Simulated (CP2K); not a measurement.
# Inner-shell spectrum of cyclopentanone

Where do the core excitations of cyclopentanone lie (C K edge), and which settings decide that?

Calculated with CP2K 2026.2; linear-response TDDFT with core-valence separation, all-electron GAPW.

This is a report of a sequence of runs, with most program output left out.

## Step 1: Starting point

Bond lengths: O1–C2 1.224 Å, C2–C3 1.507 Å, C3–C4 1.524 Å, C4–C5 1.523 Å, C2–C6 1.507 Å, C5–C6 1.523 Å, C3–H7 1.092 Å, C3–H8 1.094 Å, C4–H9 1.094 Å, C4–H10 1.097 Å, C5–H11 1.097 Å, C5–H12 1.094 Å, C6–H13 1.094 Å, C6–H14 1.092 Å. Angles: O1–C2–C3 123.9°, O1–C2–C6 123.9°, C3–C2–C6 112.2°, C2–C3–C4 101.8°, C2–C3–H7 111.4°, C2–C3–H8 109.0°, C4–C3–H7 111.9°, C4–C3–H8 111.5°, H7–C3–H8 111.0°, C3–C4–C5 104.5°, C3–C4–H9 112.1°, C3–C4–H10 110.0°, C5–C4–H9 112.4°, C5–C4–H10 109.9°.

## Step 2: Geometry

The start structure is a rough guess, built from the bonding pattern.

File run.inp:

```
&GLOBAL
  PROJECT mol
  RUN_TYPE GEO_OPT
  PRINT_LEVEL LOW
  PREFERRED_DIAG_LIBRARY SCALAPACK
&END GLOBAL
&MOTION
  &GEO_OPT
    OPTIMIZER BFGS
    MAX_ITER 60
    MAX_FORCE 6.0E-4
    MAX_DR 6.0E-3
    RMS_DR 3.0E-3
  &END GEO_OPT
&END MOTION
&FORCE_EVAL
  &DFT
    BASIS_SET_FILE_NAME BASIS_MOLOPT_UZH
    POTENTIAL_FILE_NAME POTENTIAL_UZH
    CHARGE 0
    &MGRID
      CUTOFF 320
      REL_CUTOFF 40
    &END MGRID
    &SCF
      EPS_SCF 1.0E-6
      MAX_SCF 60
    &END SCF
    &XC
      &XC_FUNCTIONAL PBE
      &END XC_FUNCTIONAL
    &END XC
  &END DFT
  &SUBSYS
    &CELL
      ABC 12 12 12
      PERIODIC XYZ
    &END CELL
    &TOPOLOGY
      &CENTER_COORDINATES
      &END CENTER_COORDINATES
    &END TOPOLOGY
    &COORD
      O     1.053900    2.264200   -0.409200
      C     0.544100    1.168900   -0.211200
      C     1.331000   -0.101100   -0.016400
      C     0.241800   -1.160800   -0.125200
      C    -1.006100   -0.481100    0.421900
      C    -0.942500    0.935700   -0.134400
      H     2.093400   -0.220100   -0.788900
      H     1.781700   -0.091300    0.980000
      H     0.496100   -2.070600    0.426400
      H     0.087100   -1.434300   -1.176200
      H    -0.967300   -0.456700    1.517900
      H    -1.924300   -0.997900    0.128100
      H    -1.363700    0.989200   -1.142300
      H    -1.425100    1.655900    0.529500
    &END COORD
    &KIND O
      BASIS_SET TZV2P-MOLOPT-PBE-GTH-q6
      POTENTIAL GTH-PBE-q6
    &END KIND
    &KIND C
      BASIS_SET TZV2P-MOLOPT-PBE-GTH-q4
      POTENTIAL GTH-PBE-q4
    &END KIND
    &KIND H
      BASIS_SET TZV2P-MOLOPT-PBE-GTH-q1
      POTENTIAL GTH-PBE-q1
    &END KIND
  &END SUBSYS
&END FORCE_EVAL
```

Command:

```bash
$ OMP_NUM_THREADS=2 cp2k.psmp -i run.inp -o run.out
```

It took 2.7 min on 2 threads of Arm Neoverse V2, shared host; peak memory 1 GiB.

The optimisation converged. Bond lengths (Å): O1–C2 1.220, C2–C3 1.531, C2–C6 1.531, C3–C4 1.536, C4–C5 1.546, C5–C6 1.535, C–H 1.097 to 1.103.

## Step 3: C K edge, PBEh(45%), aug-cc-pVDZ

One atom of each bonding pattern is excited: C2 (bonded to 2 C and O), C3 (bonded to 2 C and 2 H), counted 2 times and C4 (bonded to 2 C and 2 H), counted 2 times.

File run.inp:

```
&GLOBAL
  PROJECT mol
  RUN_TYPE ENERGY
  PRINT_LEVEL LOW
  PREFERRED_DIAG_LIBRARY SCALAPACK
&END GLOBAL
&FORCE_EVAL
  &DFT
    BASIS_SET_FILE_NAME EMSL_BASIS_SETS
    POTENTIAL_FILE_NAME POTENTIAL
    AUTO_BASIS RI_XAS MEDIUM
    CHARGE 0
    &MGRID
      CUTOFF 300
      REL_CUTOFF 50
      NGRIDS 5
    &END MGRID
    &QS
      METHOD GAPW
    &END QS
    &POISSON
      PERIODIC NONE
      PSOLVER WAVELET
    &END POISSON
    &SCF
      SCF_GUESS ATOMIC
      EPS_SCF 1.0E-07
      MAX_SCF 60
    &END SCF
    &XC
      &XC_FUNCTIONAL
        &HYB_GGA_XC_PBEH
          _BETA 0.45
        &END HYB_GGA_XC_PBEH
      &END XC_FUNCTIONAL
      &HF
        FRACTION 0.45
        &MEMORY
          MAX_MEMORY 6000
        &END MEMORY
      &END HF
    &END XC
    &XAS_TDP
      &DONOR_STATES
        DEFINE_EXCITED BY_INDEX
        ATOM_LIST 2 3 4
        STATE_TYPES 1s 1s 1s
        N_SEARCH 6
        LOCALIZE
      &END DONOR_STATES
      TAMM_DANCOFF T
      N_EXCITED 30
      GRID C 150 200
      &KERNEL
        RI_REGION 3
        &XC_FUNCTIONAL
          &HYB_GGA_XC_PBEH
            _BETA 0.45
          &END HYB_GGA_XC_PBEH
        &END XC_FUNCTIONAL
        &EXACT_EXCHANGE
          FRACTION 0.45
        &END EXACT_EXCHANGE
      &END KERNEL
    &END XAS_TDP
    &LOCALIZE
    &END LOCALIZE
  &END DFT
  &SUBSYS
    &CELL
      ABC 13 13 13
      PERIODIC NONE
    &END CELL
    &TOPOLOGY
      &CENTER_COORDINATES
      &END CENTER_COORDINATES
    &END TOPOLOGY
    &COORD
      O     1.104271    2.293343   -0.405171
      C     0.580792    1.207612   -0.214615
      C     1.318711   -0.122635   -0.041061
      C     0.223660   -1.195747   -0.126074
      C    -1.035717   -0.488974    0.426733
      C    -0.923545    0.945551   -0.108573
      H     2.135938   -0.215701   -0.766813
      H     1.783004   -0.104318    0.959603
      H     0.470036   -2.111735    0.425114
      H     0.059602   -1.481999   -1.175990
      H    -1.002906   -0.480826    1.527024
      H    -1.965665   -0.991629    0.133601
      H    -1.336234    1.026525   -1.128323
      H    -1.411949    1.720533    0.494547
    &END COORD
    &KIND O
      BASIS_SET aug-cc-pVDZ
      POTENTIAL ALL
    &END KIND
    &KIND C
      BASIS_SET aug-cc-pVDZ
      POTENTIAL ALL
    &END KIND
    &KIND H
      BASIS_SET aug-cc-pVDZ
      POTENTIAL ALL
    &END KIND
  &END SUBSYS
&END FORCE_EVAL
```

It took 89 s on 2 threads; peak memory 2.3 GiB.

210 basis functions. The leading line of an atom is its first one with 35 % of the strongest within 2.5 eV of its lowest line over the strength cut. The first lines with a strength over 0.0015, states within 0.01 eV together:

```csv
atom,energy (eV),states,"strength, one atom"
C2 (bonded to 2 C and O),281.79,1,0.0707
,288.19,1,0.0015
,288.31,1,0.0045
,288.57,1,0.0040
,289.22,1,0.0269
,289.69,2,0.0079
,289.90,1,0.0028
"C3 (bonded to 2 C and 2 H), 2 alike",284.04,1,0.0089
,284.74,1,0.0162
,285.05,1,0.0043
,285.69,1,0.0062
,285.87,1,0.0042
,285.95,1,0.0026
,286.28,1,0.0030
"C4 (bonded to 2 C and 2 H), 2 alike",283.80,1,0.0046
,283.95,1,0.0088
,284.62,1,0.0173
,285.07,1,0.0022
,285.80,1,0.0026
,285.93,1,0.0021
,286.24,1,0.0044
```

On this uncorrected scale the thresholds (GW2X ionisation energy less its shift, from the run below) lie at C2 288.5, C3 286.1 and C4 286.2 eV; lines above them are discretised continuum.

Broadened with Gaussians of full width 0.5 eV, alike atoms added (oscillator strength per eV; rows of zeros left out):

```csv
E (eV),sum,C2,C3,C4
281.25,0.005,0.005,0.000,0.000
281.50,0.053,0.053,0.000,0.000
281.75,0.130,0.130,0.000,0.000
282.00,0.081,0.081,0.000,0.000
282.25,0.013,0.013,0.000,0.000
282.50,0.001,0.000,0.001,0.000
282.75,0.002,0.000,0.002,0.000
283.00,0.002,0.000,0.002,0.000
283.25,0.001,0.000,0.000,0.001
283.50,0.011,0.000,0.001,0.010
283.75,0.051,0.000,0.014,0.038
284.00,0.077,0.000,0.033,0.044
284.25,0.053,0.000,0.024,0.028
284.50,0.092,0.000,0.036,0.057
284.75,0.124,0.000,0.067,0.057
285.00,0.070,0.000,0.045,0.024
285.25,0.029,0.000,0.019,0.010
285.50,0.030,0.000,0.023,0.007
285.75,0.060,0.000,0.043,0.017
286.00,0.064,0.000,0.036,0.028
286.25,0.077,0.000,0.029,0.048
286.50,0.158,0.000,0.064,0.095
286.75,0.277,0.000,0.124,0.153
287.00,0.247,0.000,0.121,0.126
287.25,0.150,0.001,0.080,0.069
287.50,0.106,0.002,0.050,0.054
287.75,0.082,0.002,0.044,0.035
288.00,0.083,0.006,0.045,0.033
288.25,0.092,0.014,0.040,0.038
288.50,0.078,0.016,0.027,0.036
288.75,0.049,0.012,0.017,0.019
289.00,0.064,0.031,0.021,0.012
289.25,0.114,0.052,0.034,0.028
289.50,0.100,0.032,0.036,0.033
```

## Step 4: GW2X correction, C K edge

Changed: GW2X switched on. The orbitals of the earlier run with this functional and basis are copied in, so most of the SCF is skipped.

Changes to run.inp since step 3:

```diff
@@ -25,3 +25,3 @@
     &SCF
-      SCF_GUESS ATOMIC
+      SCF_GUESS RESTART
       EPS_SCF 1.0E-07
@@ -64,2 +64,4 @@
       &END KERNEL
+      &GW2X
+      &END GW2X
     &END XAS_TDP
```

Wall time 35 s (2 threads); peak memory 2.5 GiB.

The closing ENERGY line (-268.883 Ha) differs from the SCF total energy (-270.322 Ha); it is printed after the GW2X step and isn't used here.

Against PBEh(45%) in aug-cc-pVDZ, the leading lines move by +6.39 eV (C2, to 288.18), +5.98 eV (C3, to 290.02) and +5.97 eV (C4, to 289.92). The next line of C2 over the strength cut lies 6.52 eV higher, against 6.40.

```csv
atom,GW2X shift (eV),core ionisation energy (eV),leading line (eV),term value (eV)
C2,6.39,294.85,288.18,6.67
C3,5.98,292.11,290.02,2.09
C4,5.96,292.13,289.92,2.21
```

## Step 5: Another functional, C K edge

Changed: functional from PBEh(45%) to PBE0.

Changes to run.inp since step 3:

```diff
@@ -32,3 +32,2 @@
         &HYB_GGA_XC_PBEH
-          _BETA 0.45
         &END HYB_GGA_XC_PBEH
@@ -36,3 +35,3 @@
       &HF
-        FRACTION 0.45
+        FRACTION 0.25
         &MEMORY
@@ -57,3 +56,2 @@
           &HYB_GGA_XC_PBEH
-            _BETA 0.45
           &END HYB_GGA_XC_PBEH
@@ -61,3 +59,3 @@
         &EXACT_EXCHANGE
-          FRACTION 0.45
+          FRACTION 0.25
         &END EXACT_EXCHANGE
```

Elapsed: 77 s, on 2 threads; peak memory 2.3 GiB.

Against PBEh(45%) in aug-cc-pVDZ, the leading lines move by -5.01 eV (C2, to 276.78) and -6.59 eV (C3, to 277.45); the strength of C2's goes from 0.0707 to 0.0583. For C4 the rule picks another line of the list in the two runs, so no shift is given. The next line of C2 over the strength cut lies 4.82 eV higher, against 6.40.

## Step 6: GW2X on another functional, C K edge

Changed: functional from PBEh(45%) to PBE0 and GW2X switched on. The orbitals of the earlier run with this functional and basis are copied in, so most of the SCF is skipped.

Changes to run.inp since step 3:

```diff
@@ -25,3 +25,3 @@
     &SCF
-      SCF_GUESS ATOMIC
+      SCF_GUESS RESTART
       EPS_SCF 1.0E-07
@@ -32,3 +32,2 @@
         &HYB_GGA_XC_PBEH
-          _BETA 0.45
         &END HYB_GGA_XC_PBEH
@@ -36,3 +35,3 @@
       &HF
-        FRACTION 0.45
+        FRACTION 0.25
         &MEMORY
@@ -57,3 +56,2 @@
           &HYB_GGA_XC_PBEH
-            _BETA 0.45
           &END HYB_GGA_XC_PBEH
@@ -61,5 +59,7 @@
         &EXACT_EXCHANGE
-          FRACTION 0.45
+          FRACTION 0.25
         &END EXACT_EXCHANGE
       &END KERNEL
+      &GW2X
+      &END GW2X
     &END XAS_TDP
```

The job ended after 34 s (2 threads; peak memory 2.4 GiB).

The closing ENERGY line (-268.870 Ha) differs from the SCF total energy (-270.293 Ha); it is printed after the GW2X step and isn't used here.

Against PBEh(45%) in aug-cc-pVDZ, the leading lines move by +8.54 eV (C2, to 290.33) and +6.58 eV (C3, to 290.62). For C4 the rule picks another line of the list in the two runs, so no shift is given. The next line of C2 over the strength cut lies 4.82 eV higher, against 6.40.

```csv
atom,GW2X shift (eV),core ionisation energy (eV),leading line (eV),term value (eV)
C2,13.55,294.51,290.33,4.18
C3,13.16,291.92,290.62,1.30
C4,13.15,291.94,290.54,1.40
```

## Step 7: Another basis, C K edge

Changed: basis from aug-cc-pVDZ to pc-2.

Changes to run.inp since step 3:

```diff
@@ -94,3 +94,3 @@
     &KIND O
-      BASIS_SET aug-cc-pVDZ
+      BASIS_SET pc-2
       POTENTIAL ALL
@@ -98,3 +98,3 @@
     &KIND C
-      BASIS_SET aug-cc-pVDZ
+      BASIS_SET pc-2
       POTENTIAL ALL
@@ -102,3 +102,3 @@
     &KIND H
-      BASIS_SET aug-cc-pVDZ
+      BASIS_SET pc-2
       POTENTIAL ALL
```

The job ended after 2.3 min (2 threads; peak memory 4.3 GiB; 4.2 min of CPU time).

Against PBEh(45%) in aug-cc-pVDZ, the leading lines move by -0.27 eV (C2, to 281.52), +0.02 eV (C3, to 284.06) and +0.04 eV (C4, to 283.99); the strength of C2's goes from 0.0707 to 0.0744. The next line of C2 over the strength cut lies 7.19 eV higher, against 6.40.

```csv
atom,energy (eV),states,"strength, one atom"
C2 (bonded to 2 C and O),281.52,1,0.0744
,288.71,1,0.0074
,288.80,1,0.0234
,289.11,1,0.0056
"C3 (bonded to 2 C and 2 H), 2 alike",284.06,1,0.0129
,284.81,1,0.0269
,285.36,1,0.0108
,285.76,1,0.0040
"C4 (bonded to 2 C and 2 H), 2 alike",283.59,1,0.0039
,283.99,1,0.0133
,284.61,1,0.0259
,285.44,1,0.0102
```

## Step 8: Scalar relativity, C K edge

Changed: relativity from none to ZORA.

Changes to run.inp since step 3:

```diff
@@ -29,2 +29,7 @@
     &END SCF
+    &RELATIVISTIC
+      METHOD ZORA
+      ZORA_TYPE MP
+      TRANSFORMATION ATOM
+    &END RELATIVISTIC
     &XC
```

Elapsed: 90 s, on 2 threads; peak memory 2.3 GiB; 2.7 min of CPU time.

Against PBEh(45%) in aug-cc-pVDZ, the leading lines move by +0.31 eV (C2, to 282.10), +0.29 eV (C3, to 284.33) and +0.30 eV (C4, to 284.25). The next line of C2 over the strength cut lies 6.51 eV higher, against 6.40.

## Step 9: Another input, C K edge

In this try the input is made faulty on purpose, to show what that does.

Changes to run.inp since step 3:

```diff
@@ -25,3 +25,3 @@
     &SCF
-      SCF_GUESS ATOMIC
+      SCF_GUESS RESTART
       EPS_SCF 1.0E-07
@@ -48,3 +48,2 @@
         N_SEARCH 6
-        LOCALIZE
       &END DONOR_STATES
@@ -65,4 +64,2 @@
     &END XAS_TDP
-    &LOCALIZE
-    &END LOCALIZE
   &END DFT
```

It took 31 s on 2 threads; peak memory 2.2 GiB.

The input has a fault: the core orbitals of equivalent atoms are not localised. Against PBEh(45%) in aug-cc-pVDZ, the leading lines move by 0.00 eV (C2, to 281.79) and +0.27 eV (C3, to 284.31). For C4 the rule picks another line of the list in the two runs, so no shift is given.

The donor orbital has only 59 % of its charge on the excited atom.

```csv
atom,energy (eV),states,"strength, one atom"
C2 (bonded to 2 C and O),281.79,1,0.0706
,288.19,1,0.0015
,288.31,1,0.0045
,288.57,1,0.0040
"C3 (bonded to 2 C and 2 H), 2 alike",284.31,1,0.0065
,285.01,1,0.0106
,285.24,1,0.0041
,285.88,1,0.0043
"C4 (bonded to 2 C and 2 H), 2 alike",285.06,1,0.0027
,285.75,1,0.0016
,286.56,1,0.0020
,288.08,1,0.0045
```

## Step 10: The C K edge level by level

```csv
level,exact exchange (%),C2 (eV),C3 (eV),C4 (eV)
PBE0,25,276.78,277.45,277.39
PBEh(45%),45,281.79,284.04,283.95*
PBE0 + GW2X,25,290.33,290.62,290.54
PBEh(45%) + GW2X,45,288.18,290.02,289.92*
```

Leading lines; a star marks one with a weaker line over the strength cut below it.

## Step 11: Outcome

```yaml
c_1s_ionisation_energy_pbeh_45_gw2x: C2 294.85, C3 292.11 and C4 292.13 eV
c_k_edge_leading_lines_pbeh_45_gw2x: C2 288.18 eV, C3 290.02 eV and C4 289.92 eV
```

In words: ZORA raises the C K line by 0.31 eV in this basis. With GW2X the ionisation energy of C2 follows the functional less (294.51 and 294.85 eV) than the term value does (4.18 and 6.67 eV). At the C K edge the leading line of C2 moves from 276.8 eV (PBE0) to 281.8 eV (PBEh(45%)); with GW2X it lies at 290.3 eV (PBE0) and 288.2 eV (PBEh(45%)). At PBEh(45%) + GW2X the leading lines run from C2 (bonded to 2 C and O) to C3 (bonded to 2 C and 2 H) over 1.84 eV. Lines are vertical, at one geometry, with no vibrational structure. GW2X ionisation energies and lines can be off by 1 to 2 eV either way, and a good line position may hide errors that cancel. These values hold no scalar relativity, about 0.1 eV for C 1s. Rydberg lines, and the discretised continuum above threshold, depend on the basis and the box.

[Logs are printed without paths, hosts, clocks, repeated set-up lines and the standing remarks that a program may print on its own settings, such as how far it seeks lower states.]

[Hosts, paths, dates, database ids (printed as entryN), source tags and the programs' standing remarks are cut or masked in the printed files.]
